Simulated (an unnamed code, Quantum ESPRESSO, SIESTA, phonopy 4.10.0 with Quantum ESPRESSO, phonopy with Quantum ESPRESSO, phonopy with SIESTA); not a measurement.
# SiW (Pm-3m): bases and programs for finite displacements

How far do programs and bases agree on the phonons of SiW (Pm-3m)?

Program: Quantum ESPRESSO 7.5. Level of theory: DFT LDA, scalar-relativistic, plane waves, JTH PAW pseudopotentials (first level). Results are calculated unless marked as measured.

The structure was built from a prototype and need not be the compound's stable phase.

## (1) The structure

Symmetry: Pm-3m, No. 221, cubic system. Conventional cell: a = 3.081 Å, b = 3.081 Å, c = 3.081 Å, α = 90.00°, β = 90.00°, γ = 90.00°. Nearest to Si lie 8 W at 2.67 Å. Nearest to W lie 8 Si at 2.67 Å. Farther neighbours are not listed.

## (2) A probe with smearing

A cheap run with smearing and empty bands tells whether the crystal has a gap, which sets the smearing width and the k meshes later on.

This step: DFT LDA, scalar-relativistic, plane waves, PAW; PAW set soft_1 (unnamed code).

Input file input.yaml:

```yaml
crystal:
  lattice:
    - [3.08147116, 0.0, 0.0]
    - [0.0, 3.08147116, 0.0]
    - [0.0, 0.0, 3.08147116]
  atoms:
    - { symbol: Si, position: [0.0, 0.0, 0.0] }
    - { symbol: W, position: [0.5, 0.5, 0.5] }
kpoints:
  mp_grid: { grid: [6, 6, 6] }
hamiltonian:
  xc: lda
  pseudopotentials: { kind: paw, paw: { folder: soft_1 }, xc_functional: pbe }
scf:
  occupations: { method: gaussian, width: 0.1 }
output:
  forces: true
  stress: true
  eigenvalues: true
```

Launch:

```bash
dft run input.yaml --threads 4 --pin off --max-ram 17408MiB --backend cpu --events-out ev --progress --plain --runs-dir out
```

Numbers of over 12 decimals in the logs are rounded to 6 here.

The program printed:

```text
Engine: dft, aarch64-unknown-linux-gnu
Pseudopotentials: kind: paw
Pseudopotential: Si, paw, valence charge 4, recommended cutoff 420 eV (normal), soft_1/Si.paw
Pseudopotential: W, paw, valence charge 14, recommended cutoff 420 eV (normal), soft_1/W.paw
Functional definition: SPW92
  exchange = slater_x
  correlation = pw_c
Crystal: 2 atoms, lattice volume = 29.260 Å³
Basis set: ecut = 420 eV, 587 PW (Γ)
Bands: 13, of which v1, the nominal top of the filled ones, is band 9 counted from 1 (8 counted from 0)
Symmetry: 48 space group operations
Space group: Pm-3m (ITA 221), of the structure as read, at distance tolerance 3.1e-5 Å
k-points: 20 of 216
Non-local potential: Si, projectors of the file, l = 0: 2, l = 1: 2, l = 2: 1
Non-local potential: W, projectors of the file, l = 0: 3, l = 1: 2, l = 2: 2, l = 3: 1
PAW form: soft (Blöchl's): semilocal exchange-correlation on the pseudo side does not see the compensation charge
[...]
E_ewald      = -1615.270511
  E_core_change = 0.367580  (= ΣΔE_core)
  E_smearing   = -0.023943  (= −TS)
  E_closure    = 0.000000  (closes the sum)
  Σ components = -10739.052801   (vs F -10739.052801, Δ=0.00e0)
--- Forces (eV/Å), atoms counted from 1 ---
  atom   1  Si    -0.00000000    -0.00000000     0.00000000
  atom   2  W      0.00000000     0.00000000     0.00000000
  max |Σ_I F_I| component: 4.73e-30 eV/Å
--- Stress (GPa, compression-positive) ---
      -13.459747      -0.000000       0.000000
        0.000000     -13.459747       0.000000
        0.000000       0.000000     -13.459747
  P = ⅓ Tr σ = -13.4597 GPa (-134.597 kbar)
--- Band table (eV; the first three rows and the last of 20) ---
  k-point 0: bands = [... 5 lower, 13.2928, 13.2928, 18.5326, 18.5326, 18.5326, 19.2616, 19.2616, 19.2616]
  k-point 1: bands = [... 5 lower, 13.0466, 13.5313, 16.9158, 16.9158, 18.3436, 18.6510, 21.1644, 21.1644]
  k-point 2: bands = [... 5 lower, 11.2637, 14.0918, 15.5919, 15.5919, 18.9034, 19.1233, 23.3797, 23.4988]
  k-point 19: bands = [... 5 lower, 11.0245, 11.0245, 13.1642, 20.0018, 20.0018, 20.0018, 20.8692, 20.8692]
[key lines of the parts left out:]
SCF converged after 6 iterations
Free energy (F): -10739.052801 eV
Fermi energy:    16.872595 eV
```

It took 0.4 s on 4 threads of Arm Neoverse V1, shared host; peak memory 0.26 GiB; 0.92 s of CPU time.

Worked out from the results:

```
pressure          : -13.46 GPa
volume per atom   : 14.63 Å³
gap on the k-mesh : 0 eV
```

No gap opens on this mesh, so smearing is kept; the start stands at -13 GPa.

## (3) The level's own cell, Quantum ESPRESSO LDA

A level has its own equilibrium cell, which is sought here; levels that aren't relaxed below take the first one's cell. Plane waves with JTH PAW potentials: the basis doesn't move with the atoms and converges with the cutoff.

This step: DFT LDA, scalar-relativistic, plane waves, JTH PAW pseudopotentials (Quantum ESPRESSO 7.5).

Input file relax.py:

```python
import os
import numpy as np
from ase.io import read, write
from ase.calculators.espresso import Espresso, EspressoProfile
from ase.constraints import FixSymmetry
from ase.optimize import BFGS
from ase.filters import FrechetCellFilter

def calculator(label):
    return Espresso(profile=EspressoProfile(command='mpirun -n 4 pw.x -nk 4', pseudo_dir=os.path.abspath('pseudo')), directory=label,
                    pseudopotentials={'Si': 'Si.upf', 'W': 'W.upf'}, kpts=(14, 14, 14),
                    input_data=dict(ecutwfc=54.0, ecutrho=270.0, occupations='smearing', smearing='fd', degauss=0.00735, conv_thr=1e-10,
                                    mixing_beta=0.7, electron_maxstep=200, tprnfor=True, tstress=True))

atoms = read('POSCAR')
atoms.set_constraint(FixSymmetry(atoms, symprec=1e-3))
atoms.calc = calculator('relax')
opt = BFGS(FrechetCellFilter(atoms), trajectory='relax.traj')
if not opt.run(fmax=0.002, steps=80):
    raise RuntimeError('relaxation not converged')
print('cell', atoms.cell.cellpar().round(4), 'volume per atom', round(atoms.get_volume() / len(atoms), 4))
```

Input file POSCAR:

```
Si W 
 1.0000000000000000
     3.0814711600000000    0.0000000000000000    0.0000000000000000
     0.0000000000000000    3.0814711600000000    0.0000000000000000
     0.0000000000000000    0.0000000000000000    3.0814711600000000
 Si  W  
   1   1
Direct
  0.0000000000000000  0.0000000000000000  0.0000000000000000
  0.5000000000000000  0.5000000000000000  0.5000000000000000
```

Launch:

```bash
python relax.py
```

The program printed:

```text
[clock times left out]
Step          Energy          fmax
BFGS:    0   -10695.936658        1.326165
BFGS:    1   -10695.996491        0.777202
BFGS:    2   -10696.025575        0.063372
BFGS:    3   -10696.025768        0.002679
BFGS:    4   -10696.025769        0.000013
cell [ 3.0147  3.0147  3.0147 90.     90.     90.    ] volume per atom 13.6991
```

Step by step:

```
step  energy less that of the first step (eV)  volume (Å³)
   1                                   0.0000        29.26
   2                                  -0.0598        28.44
   3                                  -0.0889        27.32
   4                                  -0.0891        27.40
   5                                  -0.0891        27.40
```

```
conventional cell, symmetrised  before  after  change
                         a (Å)   3.081  3.015  -2.2 %
                         b (Å)   3.081  3.015  -2.2 %
                         c (Å)   3.081  3.015  -2.2 %
              volume (Å³/atom)   14.63  13.70  -6.4 %
```

The relaxed structure:

```
CELL_PARAMETERS angstrom
3.01468 0.00000 0.00000
0.00000 3.01468 0.00000
0.00000 0.00000 3.01468
ATOMIC_POSITIONS crystal
Si 0.00000 0.00000 0.00000
W 0.50000 0.50000 0.50000
```

Worked out from the results:

* volume per atom: 13.70 Å³

The cutoff is raised for this step, since the stress converges more slowly than the forces and a low one would shrink the cell.

## (4) Displaced cells, Quantum ESPRESSO LDA (own cell)

Moving one atom of a 2×2×2 supercell by 0.01 Å and reading all forces gives a row of force constants; symmetry keeps the number of cells small.

Input file forces.py:

```python
import os
import numpy as np
from ase.io import read, write
from ase.calculators.espresso import Espresso, EspressoProfile
from glob import glob

def calculator(label):
    return Espresso(profile=EspressoProfile(command='mpirun -n 4 pw.x -nk 4', pseudo_dir=os.path.abspath('pseudo')), directory=label,
                    pseudopotentials={'Si': 'Si.upf', 'W': 'W.upf'}, kpts=(6, 6, 6),
                    input_data=dict(ecutwfc=40.0, ecutrho=200.0, occupations='smearing', smearing='fd', degauss=0.00735, conv_thr=1e-10,
                                    mixing_beta=0.7, electron_maxstep=200, tprnfor=True, tstress=False))

forces = []
for name in sorted(glob('POSCAR-*')):
    atoms = read(name, format='vasp')
    atoms.calc = calculator(name.replace('POSCAR', 'disp'))
    forces.append(atoms.get_forces())
    print(name, 'energy', round(atoms.get_potential_energy(), 6), 'eV  largest force', round(float(abs(forces[-1]).max()), 5), 'eV/A', flush=True)
np.save('forces.npy', np.array(forces))
```

Input file POSCAR:

```
Si W 
 1.0000000000000000
     3.0146797999999992    0.0000000000000000    0.0000000000000000
     0.0000000000000000    3.0146797999999992    0.0000000000000000
     0.0000000000000000    0.0000000000000000    3.0146797999999992
 Si  W  
   1   1
Direct
  0.0000000000000000  0.0000000000000000  0.0000000000000000
  0.5000000000000000  0.5000000000000000  0.5000000000000000
```

Input file displace.py:

```python
import phonopy
from phonopy.interface.calculator import read_crystal_structure, write_supercells_with_displacements

cell, info = read_crystal_structure('POSCAR', interface_mode='vasp')
ph = phonopy.Phonopy(cell, supercell_matrix=[2, 2, 2], primitive_matrix='P')
ph.generate_displacements(distance=0.01)
write_supercells_with_displacements('vasp', ph.supercell, ph.supercells_with_displacements)
ph.save('phonopy_disp.yaml')
print(len(ph.supercells_with_displacements), 'displaced supercells of', len(ph.supercell), 'atoms')
```

Launch:

```bash
python displace.py
python forces.py
```

The program printed:

```text
POSCAR-001 energy -85567.963482 eV  largest force 0.07202 eV/A
POSCAR-002 energy -85567.963505 eV  largest force 0.0675 eV/A
```

The largest force components lie between 0.068 and 0.072 eV/Å. The forces are taken at 40 Ry, well under the cutoff of the relaxation, so they carry a larger basis error.

## (5) From forces to phonons, Quantum ESPRESSO LDA (own cell)

Forces over shifts give the constants, symmetry fills in the rest, and the drift of the forces is removed so that the acoustic modes vanish at Γ. Only wavevectors that fit the supercell are exact.

Input file phonons.py:

```python
import numpy as np
import phonopy

ph = phonopy.load('phonopy_disp.yaml', produce_fc=False, is_nac=False)
f = np.load('forces.npy')
ph.forces = f - f.mean(axis=1, keepdims=True)
ph.produce_force_constants()
ph.symmetrize_force_constants()
ph.run_mesh([2, 2, 2], is_gamma_center=True)
for q, w, x in zip(ph.mesh.qpoints, ph.mesh.weights, ph.mesh.frequencies):
    print('q', np.round(q, 4), 'weight', w, 'THz', np.round(x, 3))
ph.run_mesh([15, 15, 15], is_gamma_center=True)
ph.run_thermal_properties(temperatures=[100, 300], cutoff_frequency=0.05)
for t, F, S, C in zip(*ph.thermal_properties.thermal_properties):
    print(f'T {t:.0f} K  F {F:.3f} kJ/mol  S {S:.3f} J/K/mol  Cv {C:.3f} J/K/mol')
```

Launch:

```bash
python phonons.py
```

The program printed:

```text
q [0. 0. 0.] weight 1 THz [-0.    -0.    -0.     8.521  8.521  8.521]
q [-0.5  0.   0. ] weight 3 THz [2.131 2.131 3.936 8.242 8.242 8.644]
q [-0.5 -0.5  0. ] weight 3 THz [-0.616 -0.616  4.05   6.417  7.809  7.809]
q [-0.5 -0.5 -0.5] weight 1 THz [-1.08  -1.08  -1.08   9.369  9.369  9.369]
T 100 K  F 4.791 kJ/mol  S 29.882 J/K/mol  Cv 30.310 J/K/mol
T 300 K  F -6.041 kJ/mol  S 73.403 J/K/mol  Cv 46.029 J/K/mol
```

Numbers from this step:

```
share of modes beyond 3i cm⁻¹ on the dense interpolated mesh       : 0.0057
lowest frequency on the path                                       : -36.02 cm⁻¹
highest optical zone-centre mode (no LO-TO term)                   : 284.2 cm⁻¹
lowest optical zone-centre mode                                    : 284.2 cm⁻¹
lowest mode on the q mesh (acoustic ones at the zone centre apart) : -36.02 cm⁻¹
```

No LO-TO term; unit eigenvectors of the mass-weighted matrix. The modes at Γ (shares of kinetic energy by element, %):

```
mode  frequency (cm⁻¹)  symmetry  Si %  W %
   1               0.0       T1u    13   87
   2               0.0       T1u    13   87
   3               0.0       T1u    13   87
   4             284.2       T1u    87   13
   5             284.2       T1u    87   13
   6             284.2       T1u    87   13
```

Displacements in mode 5 (284.2 cm⁻¹), the largest set to 1:
```
Si1  0.00 -0.25  1.00
W2   0.00  0.04 -0.15
```

Frequencies (cm⁻¹) at each irreducible wavevector; negative means imaginary. Frequencies by wavevector:

```
 q (fractions)  star  mode 1  mode 2  mode 3  mode 4  mode 5  mode 6
         0 0 0     1       0       0       0   284.2   284.2   284.2
      -0.5 0 0     3   71.09   71.09   131.3   274.9   274.9   288.3
   -0.5 -0.5 0     3  -20.55  -20.55   135.1     214   260.5   260.5
-0.5 -0.5 -0.5     1  -36.02  -36.02  -36.02   312.5   312.5   312.5
```

Phonopy, no LO-TO term. Phonon branches along the path, in cm⁻¹:

```
    point  branch 1  branch 2  branch 3  branch 4  branch 5  branch 6
        Γ         0         0         0       284       284       284
  halfway        50        50        92       280       280       287
        X        71        71       131       275       275       288
  halfway        58        92       108       246       268       273
        M       -21       -21       135       214       260       260
  halfway        30        82       107       264       266       285
        Γ         0         0         0       284       284       284
  halfway        66        66        93       267       274       274
        R       -36       -36       -36       312       312       312
  halfway        59        68        93       262       272       279
        X        71        71       131       275       275       288
jump to R       -36       -36       -36       312       312       312
  halfway        29        29        92       268       285       285
        M       -21       -21       135       214       260       260
```

The phonon branches as a text plot (rows in cm⁻¹):

```
    305 |                                   *****         **
    291 |**********          *********     *     **    ***  **
    276 |  **********     *******  ********       ********  * *
    262 |         * *********         ***           ***      * **
    247 |          *       *                                  *
    233 |           **    *
    218 |             ****                                     **
    204 |
    189 |
    175 |
    160 |
    146 |
    131 |      ***    ****                              **     **
    116 |     *   * **    *                            *      *
    102 |    *     *       ***        **             **
     87 |   *     *        *  *      *  *          ****      *
     73 |     ***** *     *  * *        ***       * * ****  *
     58 |  * *     * *   *    *     *  *  **     * ***
     44 |   *       **         **     *           *        *
     29 | **          *    **** ** ***     ***  **          ***
     15 |**           * * *    *** *             *
      0 |                *        *                            *
    -14 |              **                   **  *          *    *
    -29 |                                     ***         *
         Γ      X      M          Γ            R        X|R     M
```

The phonon density of states has structure finer than the step of the table below, so its rows give means over 20 cm⁻¹, whole bins alone (the curve runs from -44.3 to 331 cm⁻¹). Peaks (cm⁻¹: height): Si 269.4: 0.103; W 50.1: 0.0358, 101.9: 0.0366, 278.8: 0.00718.

Phonopy on the run's constants, 19x19x19 mesh, Gaussian sigma 2.7 cm-1. Phonon density of states against wavenumber; means over each step; values in 1/cm⁻¹/cell:

```
wavenumber (cm⁻¹)       Si        W
              -20   6.5e-5  0.00119
                0   1.1e-4  0.00110
               20   9.1e-4  0.00750
               40  0.00291   0.0270
               60  0.00251   0.0325
               80  0.00120   0.0268
              100   7.5e-4   0.0319
              120   1.8e-4   0.0124
              140   8.0e-7   8.1e-4
              160        0        0
              180        0        0
              200   4.4e-6        0
              220  0.00214   2.3e-6
              240  0.00792   5.9e-5
              260   0.0502  0.00261
              280   0.0737  0.00570
              300  0.00714   2.6e-4
              320   2.6e-4   4.5e-7
```

The thermal lines of the log leave the imaginary modes out and are not taken as results.

The lowest mode on the 2×2×2 mesh, acoustic ones at Γ apart, is imaginary, 36i cm⁻¹.

## (6) The level's own cell, SIESTA LDA TZP

A level has its own equilibrium cell, which is sought here; levels that aren't relaxed below take the first one's cell. Strictly confined atomic orbitals (TZP) keep the basis small; forces then carry an error of the basis and a ripple from the real-space grid.

This step: DFT LDA, numerical atomic orbitals (TZP), PseudoDojo norm-conserving pseudopotentials converted to PSML (SIESTA 5.4.2).

Input file relax.py:

```python
import os
import numpy as np
from ase.io import read, write
from ase.units import Rydberg
from ase.calculators.siesta import Siesta
from ase.calculators.siesta.parameters import Species
from ase.constraints import FixSymmetry
from ase.optimize import BFGS
from ase.filters import FrechetCellFilter

def calculator(label):
    return Siesta(label='siesta', directory=label, command='mpirun -n 4 siesta < PREFIX.fdf > PREFIX.out', xc='PW92', basis_set='TZP',
                  energy_shift=0.005 * Rydberg, mesh_cutoff=800 * Rydberg, spin='non-polarized', pseudo_path=os.path.abspath('pseudo'), symlink_pseudos=True,
                  species=[Species(symbol=e, basis_set='TZP', pseudopotential=e + '.psml') for e in ['Si', 'W']],
                  fdf_arguments={'kgrid.MonkhorstPack': ['14 0 0 0.0', '0 14 0 0.0', '0 0 14 0.0'], 'SCF.DM.Tolerance': 1e-6, 'MaxSCFIterations': 200, 'SCF.MustConverge': True,
                                 'ElectronicTemperature': '0.1 eV', 'SCF.Mixer.Weight': 0.2, 'SCF.Mixer.History': 8, 'Diag.ParallelOverK': True,
                                 'Grid.CellSampling': ['0.5 0.5 0.0', '0.5 0.0 0.5', '0.0 0.5 0.5']})

atoms = read('POSCAR')
atoms.set_constraint(FixSymmetry(atoms, symprec=1e-3))
atoms.calc = calculator('relax')
opt = BFGS(FrechetCellFilter(atoms), trajectory='relax.traj')
if not opt.run(fmax=0.002, steps=80):
    raise RuntimeError('relaxation not converged')
print('cell', atoms.cell.cellpar().round(4), 'volume per atom', round(atoms.get_volume() / len(atoms), 4))
```

POSCAR is that of step 4.

Launch:

```bash
python relax.py
```

The program printed:

```text
[clock times left out]
Step          Energy          fmax
BFGS:    0    -2181.361749        0.057327
BFGS:    1    -2181.361859        0.031413
BFGS:    2    -2181.361907        0.000520
cell [ 3.012  3.012  3.012 90.    90.    90.   ] volume per atom 13.662
```

Hardly anything moved in the relaxation; the energy changed by under 0.2 meV an atom.

Worked out from the results:

* volume per atom: 13.66 Å³

Its volume is 0.3 % below that of the first level.

## (7) Displaced cells, SIESTA LDA TZP (own cell)

Input file forces.py:

```python
import os
import numpy as np
from ase.io import read, write
from ase.units import Rydberg
from ase.calculators.siesta import Siesta
from ase.calculators.siesta.parameters import Species
from glob import glob

def calculator(label):
    return Siesta(label='siesta', directory=label, command='mpirun -n 4 siesta < PREFIX.fdf > PREFIX.out', xc='PW92', basis_set='TZP',
                  energy_shift=0.005 * Rydberg, mesh_cutoff=800 * Rydberg, spin='non-polarized', pseudo_path=os.path.abspath('pseudo'), symlink_pseudos=True,
                  species=[Species(symbol=e, basis_set='TZP', pseudopotential=e + '.psml') for e in ['Si', 'W']],
                  fdf_arguments={'kgrid.MonkhorstPack': ['6 0 0 0.0', '0 6 0 0.0', '0 0 6 0.0'], 'SCF.DM.Tolerance': 1e-6, 'MaxSCFIterations': 200, 'SCF.MustConverge': True,
                                 'ElectronicTemperature': '0.1 eV', 'SCF.Mixer.Weight': 0.2, 'SCF.Mixer.History': 8, 'Diag.ParallelOverK': True,
                                 'Grid.CellSampling': ['0.5 0.5 0.0', '0.5 0.0 0.5', '0.0 0.5 0.5']})

forces = []
for name in sorted(glob('POSCAR-*')):
    atoms = read(name, format='vasp')
    atoms.calc = calculator(name.replace('POSCAR', 'disp'))
    forces.append(atoms.get_forces())
    print(name, 'energy', round(atoms.get_potential_energy(), 6), 'eV  largest force', round(float(abs(forces[-1]).max()), 5), 'eV/A', flush=True)
np.save('forces.npy', np.array(forces))
```

Input file POSCAR:

```
Si W 
 1.0000000000000000
     3.0119502000000007    0.0000000000000000    0.0000000000000000
     0.0000000000000000    3.0119502000000007    0.0000000000000000
     0.0000000000000000    0.0000000000000000    3.0119502000000007
 Si  W  
   1   1
Direct
  0.0000000000000000  0.0000000000000000  0.0000000000000000
  0.5000000000000000  0.5000000000000000  0.5000000000000000
```

displace.py is that of step 4.

Launch:

```bash
python displace.py
python forces.py
```

The program printed:

```text
POSCAR-001 energy -17450.291884 eV  largest force 0.0726 eV/A
POSCAR-002 energy -17450.291918 eV  largest force 0.06837 eV/A
```

Worked out from the results:

```yaml
net_force_left_over_by_displaced_cell: 8.00e-5, 2.20e-4 eV/Å
```

The largest force components lie between 0.068 and 0.073 eV/Å.

(Part 1 of 2 ends here.)

[Host names and launcher messages were left out of these logs when they were recorded.]

[Logs are printed without paths, hosts, clocks, repeated set-up lines and the standing remarks that a program may print on its own settings, such as how far it seeks lower states.]

[Hosts, paths, dates, database ids (printed as entryN), source tags and the programs' standing remarks are cut or masked in the printed files.]
